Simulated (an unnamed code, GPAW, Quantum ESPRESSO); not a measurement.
# CsPbCl3: valence-band photoemission

Aim: the valence spectrum of CsPbCl3 from He I to hard X-rays, and which orbitals make each feature.

Method: DFT, PBE, plane-wave PAW, default files, scalar-relativistic, in the first sound run; inputs show where later runs differ, in the unnamed code, Quantum ESPRESSO 7.5 and GPAW 26.7.0.

This is a report of a sequence of runs, with most program output left out.

## Step 1: Starting point

The structure is cubic, space group Pm-3m (No. 221). The conventional cell has a = 5.605 Å, b = 5.605 Å, c = 5.605 Å, α = 90.00°, β = 90.00°, γ = 90.00°. Pb has 6 Cl at 2.80 Å nearest. Nearest to Cs lie 12 Cl at 3.96 Å. Cl has 2 Pb at 2.80 Å and 4 Cs at 3.96 Å nearest. Farther neighbours and most contacts between anions are not listed.

## Step 2: The base run

The base run gives the projected DOS, from which the spectra are built. The DOS is taken on a denser mesh than the density.

input.yaml

```yaml
crystal:
  lattice:
    - [5.605, 0.0, 0.0]
    - [0.0, 5.605, 0.0]
    - [0.0, 0.0, 5.605]
  atoms:
    - { symbol: Pb, position: [0.5, 0.5, 0.5] }
    - { symbol: Cs, position: [0.0, 0.0, 0.0] }
    - { symbol: Cl, position: [0.5, 0.0, 0.5] }
    - { symbol: Cl, position: [0.0, 0.5, 0.5] }
    - { symbol: Cl, position: [0.5, 0.5, 0.0] }
kpoints:
  mp_grid: { grid: [6, 6, 6] }
  band_path:
    path:
      - [[0.0, 0.0, 0.0], [0.0, 0.5, 0.0], [0.5, 0.5, 0.0], [0.0, 0.0, 0.0], [0.5, 0.5, 0.5], [0.0, 0.5, 0.0]]
      - [[0.5, 0.5, 0.5], [0.5, 0.5, 0.0]]
    npoints: 15
scf:
  occupations: { method: fermi_dirac, width: 0.02 }
  n_extra_bands: 14
hamiltonian:
  xc: pbe
  pseudopotentials: { kind: paw }
output:
  forces: true
  stress: true
  dos:
    projected: true
    de: 0.05
    e_range: [-28, 12]
    nscf_kmesh: { grid: [8, 8, 8] }
  fatbands: true
  write_density: true
  write_potential: true
  elf: true
  volumetric_format: npy
```

Started as:

```bash
$ dft run input.yaml --threads 4 --pin off --max-ram 12288MiB --backend cpu --events-out ev --progress --plain --runs-dir out
```

Elapsed: 10 s, on 4 threads of Intel Xeon Platinum 8375C at 2.90GHz (Ice Lake), shared host; peak memory 0.73 GiB.

This step gave:

```yaml
free_energy: -20823.2761 eV
fermi_energy: 5.075 eV
symmetry_operations: 48
pressure: 1.772 GPa
gap_on_the_k_mesh: 1.931 eV
zero_of_energy: valence-band maximum
share_of_occupied_states_in_no_projected_shell: 0.0029 of the occupied states in the window
gap_on_the_path: 1.931 eV
least_direct_gap_on_the_path: 1.931 eV
valence_top_on_path: 0 eV
```

The electronic bands at the labelled points (eV, zero at the valence-band maximum; v1 is the highest filled band, c1 the lowest empty one):

```csv
point,v4,v3,v2,v1,c1,c2,c3,c4
Γ,-2.65,-2.55,-2.55,-2.55,3.33,4.27,4.27,5.18
0.47 of the way,-2.70,-2.60,-2.60,-2.48,3.79,4.61,4.63,4.92
X,-2.75,-2.66,-2.66,-1.70,3.02,4.67,5.18,5.32
0.47 of the way,-2.73,-2.67,-2.44,-1.49,2.79,4.21,5.09,5.12
M,-2.84,-2.77,-2.24,-0.82,2.52,2.52,4.92,5.37
0.47 of the way,-2.69,-2.64,-2.43,-2.17,4.02,4.07,4.65,5.08
Γ,-2.65,-2.55,-2.55,-2.55,3.33,4.27,4.27,5.18
0.53 of the way,-2.45,-2.45,-2.43,-1.96,3.71,3.71,3.85,4.92
R,-2.23,-2.23,-2.23,0.00,1.93,1.93,1.93,5.09
0.53 of the way,-2.53,-2.50,-2.40,-1.32,2.54,3.84,3.99,5.17
X,-2.75,-2.66,-2.66,-1.70,3.02,4.67,5.18,5.32
jump to R,-2.23,-2.23,-2.23,0.00,1.93,1.93,1.93,5.09
0.47 of the way,-2.43,-2.43,-2.23,-0.58,2.19,2.19,3.35,5.41
M,-2.84,-2.77,-2.24,-0.82,2.52,2.52,4.92,5.37
```

Of the projections kept (Pb s, Pb p, Cs s, Cs p, Cl s, Cl p, not projected), the largest for each band there; the rest of the weight can lie on other orbitals:

| point | v4 | v3 | v2 | v1 | c1 | c2 | c3 | c4 |
| --- | --- | --- | --- | --- | --- | --- | --- | --- |
| Γ | Cl p 1.00 | Cl p 0.99 | Cl p 0.99 | Cl p 0.99 | Cs s 0.82 | not projected 1.00 | not projected 1.00 | not projected 1.00 |
| X | Cl p 0.99 | Cl p 0.99 | Cl p 0.99 | Cl p 0.79 | Pb p 0.78 | Cs s 0.74 | not projected 0.99 | Pb p 0.62 |
| M | Cl p 0.99 | Cl p 0.98 | Cl p 1.00 | Cl p 0.71 | Pb p 0.78 | Pb p 0.78 | Pb p 0.68 | not projected 1.00 |
| Γ | Cl p 1.00 | Cl p 0.99 | Cl p 0.99 | Cl p 0.99 | Cs s 0.82 | not projected 1.00 | not projected 1.00 | not projected 1.00 |
| R | Cl p 1.00 | Cl p 1.00 | Cl p 1.00 | Cl p 0.66 | Pb p 0.86 | Pb p 0.86 | Pb p 0.86 | Cs s 0.79 |
| X | Cl p 0.99 | Cl p 0.99 | Cl p 0.99 | Cl p 0.79 | Pb p 0.78 | Cs s 0.74 | not projected 0.99 | Pb p 0.62 |

The DOS has structure finer than the step of the table below, so its rows give means over 1 eV, whole bins alone (the curve runs from -22.8 to 7.98 eV). Peaks (eV: height): total -21.3: 20, -16.6: 62.7, -8.2: 32.8, -2.6: 22.5; Cl 3p -3.3: 8.67, -2.6: 22.0; Cs 5p -8.2: 30.4; Pb 6s -14.9: 0.354, -8.2: 1.21, -1.6: 0.330; Pb 6p 3.0: 1.80, 4.6: 1.34, 5.0: 1.74, 5.2: 1.94.

* holds the states left over by the projection beside any projected weight of its own. Table of DOS by E, zero at the valence-band maximum; means over each step; 7 of 10 lines; values in states/eV/cell:

```
E (eV)   total    Cl 3p    Cs 5p    Pb 6s    Pb 6p   Cs 6p*    Cl 3s
   -22       0        0        0        0        0        0        0
   -21    2.00  0.00232        0   2.6e-5  0.00592        0   1.1e-4
   -20       0        0        0        0        0        0        0
   -19       0        0        0        0        0        0        0
   -18       0        0        0        0        0        0        0
   -17    10.0   0.0307   7.8e-5  0.00148  0.00666        0    0.225
   -16       0        0        0        0        0        0        0
   -15    4.51   0.0101  0.00283   0.0971    0.252        0     3.96
   -14    1.49  0.00120   1.4e-4  0.00293   0.0337        0     1.33
   -13       0        0        0        0        0        0        0
   -12       0        0        0        0        0        0        0
   -11       0        0        0        0        0        0        0
   -10       0        0        0        0        0        0        0
    -9   0.311   0.0957  0.00305    0.203  0.00219   6.0e-4  0.00615
    -8    7.46    0.418     5.92    0.994   0.0322  0.00486   0.0821
    -7   0.232   0.0364   8.8e-4    0.171  0.00420   8.0e-4   0.0175
    -6       0        0        0        0        0        0        0
    -5   0.642    0.475        0   5.2e-4    0.159  0.00637   9.6e-4
    -4    2.98     2.30        0   0.0424    0.557   0.0300   0.0280
    -3    10.2     9.72        0   0.0326    0.168    0.120   0.0289
    -2    3.42     3.12        0    0.195   0.0622   0.0217  0.01000
    -1   0.749    0.487        0    0.192   0.0499  0.00810  0.00927
     0  0.0283   0.0173        0  0.00863  0.00176   2.2e-4   2.9e-4
     1       0        0        0        0        0        0        0
     2   0.338   0.0158        0   3.9e-4    0.275   0.0188   0.0284
     3    1.95    0.210        0   0.0136     1.45    0.112    0.135
     4    2.11    0.287        0   0.0251     1.05    0.291   0.0908
     5    5.69    0.448        0  0.00525     1.24     3.02   0.0281
     6    6.90    0.155        0  0.00437    0.324     6.17  0.00556
     7    2.73   0.0267        0  0.00152   0.0503     2.59  0.00220
```

Simulated valence spectra by photon energy, shown to 13 eV, since a deeper line would dwarf them at some energies; the 100 % can be that line's tail at the edge; this run's widths, added to any smearing of the DOS itself: Gaussian 0.35 eV, Lorentzian 0.1 eV plus 0.05 an eV of depth. Table of intensity by binding energy, zero at the valence-band maximum; values in % of the maximum within 13 eV:

| binding energy (eV) | 21.2 eV | 60 eV | 150 eV | 1486.7 eV | 5414.7 eV |
| --- | --- | --- | --- | --- | --- |
| -1.0 | 0.480 | 1.08 | 0.467 | 0.655 | 0.441 |
| -0.5 | 0.636 | 1.27 | 0.618 | 0.783 | 0.508 |
| 0.0 | 0.977 | 1.65 | 0.952 | 1.06 | 0.673 |
| 0.5 | 2.41 | 3.13 | 2.36 | 2.30 | 1.56 |
| 1.0 | 6.47 | 7.35 | 6.39 | 5.73 | 3.91 |
| 1.5 | 11.2 | 12.3 | 11.1 | 9.11 | 5.56 |
| 2.0 | 21.7 | 22.6 | 21.6 | 14.6 | 5.86 |
| 2.5 | 90.5 | 90.3 | 90.5 | 54.0 | 13.8 |
| 3.0 | 71.9 | 73.3 | 71.8 | 43.9 | 12.0 |
| 3.5 | 37.0 | 38.8 | 36.5 | 24.4 | 8.99 |
| 4.0 | 21.2 | 22.7 | 20.1 | 14.9 | 7.05 |
| 4.5 | 20.1 | 21.0 | 18.5 | 14.1 | 7.21 |
| 5.0 | 5.24 | 6.30 | 4.58 | 4.50 | 2.76 |
| 5.5 | 2.52 | 3.61 | 1.87 | 2.98 | 2.28 |
| 6.0 | 2.37 | 3.34 | 1.40 | 3.28 | 2.84 |
| 6.5 | 3.15 | 3.76 | 1.47 | 4.64 | 4.38 |
| 7.0 | 5.89 | 5.35 | 2.38 | 8.80 | 8.96 |
| 7.5 | 16.7 | 10.7 | 5.57 | 23.0 | 23.8 |
| 8.0 | 69.0 | 31.6 | 16.6 | 84.4 | 84.7 |
| 8.5 | 46.3 | 22.8 | 11.7 | 57.2 | 57.4 |
| 9.0 | 10.8 | 8.51 | 3.48 | 14.9 | 14.9 |
| 9.5 | 4.16 | 5.98 | 1.58 | 6.97 | 6.63 |
| 10.0 | 2.21 | 5.77 | 1.11 | 4.93 | 4.47 |
| 10.5 | 1.39 | 6.24 | 0.979 | 4.37 | 3.80 |
| 11.0 | 0.960 | 7.15 | 0.995 | 4.44 | 3.74 |
| 11.5 | - | 8.50 | 1.12 | 4.94 | 4.06 |
| 12.0 | - | 10.5 | 1.37 | 5.93 | 4.78 |
| 12.5 | - | 13.4 | 1.85 | 7.63 | 6.06 |

Maxima picked by a test of local sharpness, so broad peaks and shoulders can be missing; peaks within 0.45 eV of a curve's cut are left out. Valence peaks, by row:

```
photon energy (eV)  binding energy (eV)  height (% of the maximum within 13 eV)  main shell  its share (%)
              21.2                8.196                                    82.7       Cs 5p           94.9
              21.2                4.346                                   22.25       Cl 3p          89.15
              21.2                2.646                                     100       Cl 3p          99.41
                60                16.65                                   778.5       Pb 5d          99.55
                60                8.196                                   36.91       Cs 5p          78.89
                60                4.296                                   23.27       Cl 3p          83.19
                60                2.646                                     100       Cl 3p          96.98
               150                21.35                                   4.532       Cs 5s          88.47
               150                16.65                                   33.83       Pb 5d          91.67
               150                 14.7                                   27.98       Cl 3s          89.54
               150                8.146                                   19.22       Cs 5p          74.39
               150                4.296                                   20.63       Cl 3p          96.35
               150                2.646                                     100       Cl 3p           99.6
              1487                21.35                                   21.02       Cs 5s          82.66
              1487                16.65                                   303.1       Pb 5d          98.04
              1487                 14.7                                   79.25       Cl 3s          67.11
              1487                8.146                                     100       Cs 5p          90.36
              1487                4.346                                   15.57       Cl 3p           73.5
              1487                2.646                                   59.62       Cl 3p          96.19
              5415                21.35                                   26.22       Cs 5s          88.73
              5415                16.65                                   247.2       Pb 5d          98.24
              5415                14.75                                   58.94       Cl 3s          61.45
              5415                8.146                                     100       Cs 5p          88.95
              5415                4.346                                   7.822       Pb 6p           45.4
              5415                2.646                                   15.04       Cl 3p          83.61
```

Shapes are the site's partial DOS without matrix elements, which overweights lines from ligand s bands. Table of intensity by emission energy less the core level's binding energy, zero at the valence-band maximum; read off at these points; values in % of the unpolarised maximum:

| emission energy less the core level's binding energy (eV) | Cl K-beta | Cl L2,3 |
| --- | --- | --- |
| -22.50 | 0.0868 | 0.383 |
| -22.00 | 0.0950 | 0.439 |
| -21.50 | 0.104 | 0.509 |
| -21.00 | 0.109 | 0.596 |
| -20.50 | 0.113 | 0.707 |
| -20.00 | 0.118 | 0.856 |
| -19.50 | 0.127 | 1.06 |
| -19.00 | 0.139 | 1.35 |
| -18.50 | 0.157 | 1.80 |
| -18.00 | 0.185 | 2.56 |
| -17.50 | 0.236 | 4.15 |
| -17.00 | 0.318 | 7.75 |
| -16.50 | 0.348 | 10.0 |
| -16.00 | 0.303 | 13.7 |
| -15.50 | 0.290 | 30.9 |
| -15.00 | 0.312 | 78.7 |
| -14.62 | 0.319 | 99.4 |
| -14.50 | 0.318 | 93.5 |
| -14.00 | 0.312 | 40.9 |
| -13.50 | 0.323 | 15.4 |
| -13.00 | 0.350 | 7.66 |
| -12.50 | 0.388 | 4.57 |
| -12.00 | 0.440 | 3.04 |
| -11.50 | 0.508 | 2.17 |
| -11.00 | 0.602 | 1.64 |
| -10.50 | 0.739 | 1.29 |
| -10.00 | 0.964 | 1.07 |
| -9.50 | 1.40 | 0.943 |
| -9.00 | 2.37 | 1.03 |
| -8.50 | 3.85 | 1.77 |
| -8.00 | 4.42 | 2.52 |
| -7.50 | 3.61 | 1.87 |
| -7.00 | 2.96 | 0.996 |
| -6.50 | 3.08 | 0.528 |
| -6.00 | 4.00 | 0.389 |
| -5.50 | 6.22 | 0.337 |
| -5.00 | 12.2 | 0.335 |
| -4.50 | 24.7 | 0.595 |
| -4.00 | 34.4 | 0.958 |
| -3.50 | 54.8 | 1.51 |
| -3.00 | 87.5 | 0.837 |
| -2.72 | 99.8 | 0.547 |
| -2.50 | 92.7 | 0.483 |
| -2.00 | 45.1 | 0.440 |
| -1.50 | 22.6 | 0.564 |
| -1.00 | 13.1 | 0.424 |
| -0.50 | 7.13 | 0.204 |
| 0.00 | 4.11 | 0.124 |
| 0.50 | 2.73 | 0.109 |
| 1.00 | 1.99 | 0.0996 |

Broadened DOS, unweighted empty DOS against E, zero at the valence-band maximum; read off at these points:

```csv
E (eV),"broadened DOS, unweighted empty DOS (states/eV/cell)"
1.250,1.1e-4
1.500,0.00390
1.750,0.0489
2.000,0.250
2.250,0.708
2.500,1.39
2.750,1.95
3.000,2.08
3.250,1.88
3.500,1.85
3.750,2.04
4.000,2.08
4.250,2.27
4.500,3.07
4.750,4.01
5.000,5.76
5.250,7.36
5.329,7.49
5.500,7.24
5.750,6.51
6.000,6.43
6.250,6.95
6.500,5.37
6.750,3.09
7.000,2.53
7.250,2.80
```

Electrostatic potential energy in the ac plane at fractional y = 0.500, with atoms of Pb and Cl within 0.2 Å of it. With pseudopotentials it is smooth inside the atoms' cores, unlike the true potential.

Ten even steps from '_' (-45 eV) to '@' (9 eV), each cell a mean:
```
@@@@@@@@@@%%==____..**@@@@@@@@@@
@@@@@@@@@@@@##==--++%%@@@@@@@@@@
@@@@@@@@@@@@@@%%%%%%@@@@@@@@@@@@
@@@@@@@@@@@@@@@@%%@@@@@@@@@@@@@@
@@@@@@@@@@@@%%####%%%%@@@@@@@@@@
++##@@@@@@%%++::::--##%%@@@@%%**
__::##@@%%**::..::..--%%@@%%++..
____++%%%%++..--==::::##%%%%--__
__..**%%%%++..::--..::##@@%%==__
--++%%@@@@##--....::++%%@@@@##==
%%@@@@@@@@%%##++++**%%@@@@@@@@%%
@@@@@@@@@@@@@@%%%%%%@@@@@@@@@@@@
@@@@@@@@@@@@@@%%%%@@@@@@@@@@@@@@
@@@@@@@@@@@@%%**++##@@@@@@@@@@@@
@@@@@@@@@@@@++..__::##@@@@@@@@@@
@@@@@@@@@@%%--______++@@@@@@@@@@
```
Columns run along a (5.6 Å; values clipped at the 3rd and 97th percentile), rows up along c (5.6 Å). Atoms in or near the plane, at fractional coordinates: Pb at (0.50, 0.50), Cl at (0.00, 0.50), Cl at (0.50, 0.00).

Valence density in the ac plane at fractional y = 0.500, with atoms of Pb and Cl within 0.2 Å of it. It is the smooth field of the valence electrons, not physical close to the nuclei.

Ten steps, logarithmic in the rise over the least value, from '_' (0.0 e/Å³) to '@' (8.5 e/Å³), each cell a mean:
```
________::==****++**++--..______
________..--++****++==::..______
________..::--======::..________
....______..::----::....____....
--::::......::------::......::--
++++--::..::==****++--::..::==++
****++--::==**%%%%##++--::==++**
==**++----==##@@@@%%**----==**++
++**++--::==##@@@@%%**----==****
**++==::::--++####**==::::--++**
==--::....::--======::....::--==
::....____..::::--::....__....::
__________..::------::..________
________..::==++++++--::________
________..--++******++::..______
________::==**++==**++--..______
```
Columns run along a (5.6 Å), rows up along c (5.6 Å). Atoms in or near the plane, at fractional coordinates: Pb at (0.50, 0.50), Cl at (0.00, 0.50), Cl at (0.50, 0.00).

ELF in the ac plane at fractional y = 0.500, with atoms of Pb and Cl within 0.2 Å of it. It is the smooth field of the valence electrons, not physical close to the nuclei.

Ten even steps from '_' (0.00) to '@' (0.88), each cell a mean:
```
______--##@@@@##**%%@@%%++..____
______..++%%@@@@@@@@@@##--______
::..____..++##%%%%##**--..____..
**++::____..::------::____..--++
@@%%++::__..::----::::..__--##%%
@@@@%%==..--==========::::**@@@@
%%@@@@++::====....::==::--##@@%%
==%%@@**::==--____..==----%%@@**
**%%@@**::==--____..==----%%@@##
@@@@%%++..--==----====::::##@@@@
@@@@##--..::--======--....++%%@@
##**--____....::::::..____..++##
--::______--++****++==::____..--
________--##%%@@@@@@%%++::______
______::**@@@@%%%%@@@@%%++..____
______--##@@@@**==%%@@@@**::____
```
Columns run along a (5.6 Å), rows up along c (5.6 Å). Atoms in or near the plane, at fractional coordinates: Pb at (0.50, 0.50), Cl at (0.00, 0.50), Cl at (0.50, 0.00).

The spectra weight each projected shell by its atomic cross section (Dirac–Hartree–Slater) and angular factor, for unpolarised light with the analyser at 54.7° from the beam. Broadening, on top of any smearing of the DOS itself: a Gaussian of 0.35 eV and a Lorentzian of 0.1 eV plus 0.05 times the binding energy (full widths), Fermi edge at 300 K. Curves are cut 10 eV under the photon energy, above any shell that the free atom's threshold puts out of reach, or at the lower edge of the window: 11.2 eV at 21.2 eV, 22.8 eV at 60 eV, 22.8 eV at 150 eV, 22.8 eV at 1486.7 eV and 22.8 eV at 5414.7 eV. A star in tables and legends marks shells that hold the states left over by the projection (0.3 % of the filled ones), a stand-in for orbitals that the files don't project on. Dipole terms alone, which is rough above 3 keV; no background, satellites or final-state effects.

Share of each shell in the spectrum's area (%), by photon energy:

```csv
shell,21.2 eV,60 eV,150 eV,1486.7 eV,5414.7 eV
Pb 6s,0.8,0.1,0.7,1.6,3.3
Pb 5d,0.0,84.0,18.9,60.2,61.8
Cs 5s,0.0,0.4,2.8,4.0,6.8
Cs 5p,33.8,1.9,5.3,11.2,13.8
Cl 3s,0.0,3.7,16.6,11.7,10.1
Cl 3p,63.9,9.6,55.4,10.6,2.9
```

Cross sections used, in Mb an electron:

| shell | 21.2 eV | 60 eV | 150 eV | 1486.7 eV | 5414.7 eV |
| --- | --- | --- | --- | --- | --- |
| Pb 6s | 0.31 | 0.020 | 0.010 | 4.9e-4 | 5.5e-5 |
| Pb 5d | - | 2.6 | 0.051 | 0.0037 | 2.0e-4 |
| Cs 5s | - | 0.069 | 0.039 | 0.0013 | 1.1e-4 |
| Cs 5p | 4.1 | 0.10 | 0.024 | 0.0011 | 7.5e-5 |
| Cl 3s | - | 0.20 | 0.079 | 0.0012 | 5.8e-5 |
| Cl 3p | 2.7 | 0.18 | 0.088 | 3.8e-4 | 5.6e-6 |

At this level the gap is 1.93 eV on the path.

(Part 1 of 3 ends here.)

[Logs are printed without paths, hosts, clocks, repeated set-up lines and the standing remarks that a program may print on its own settings, such as how far it seeks lower states.]

[Hosts, paths, dates, database ids (printed as entryN), source tags and the programs' standing remarks are cut or masked in the printed files.]

[Maps of the electrostatic potential energy from the unnamed code leave out the sawtooth potential of an applied field or a dipole correction, so their vacuum need not be flat; work functions include it.]

[Peak lists hold at most the 14 tallest peaks of each spectrum; further lines can be left out.]
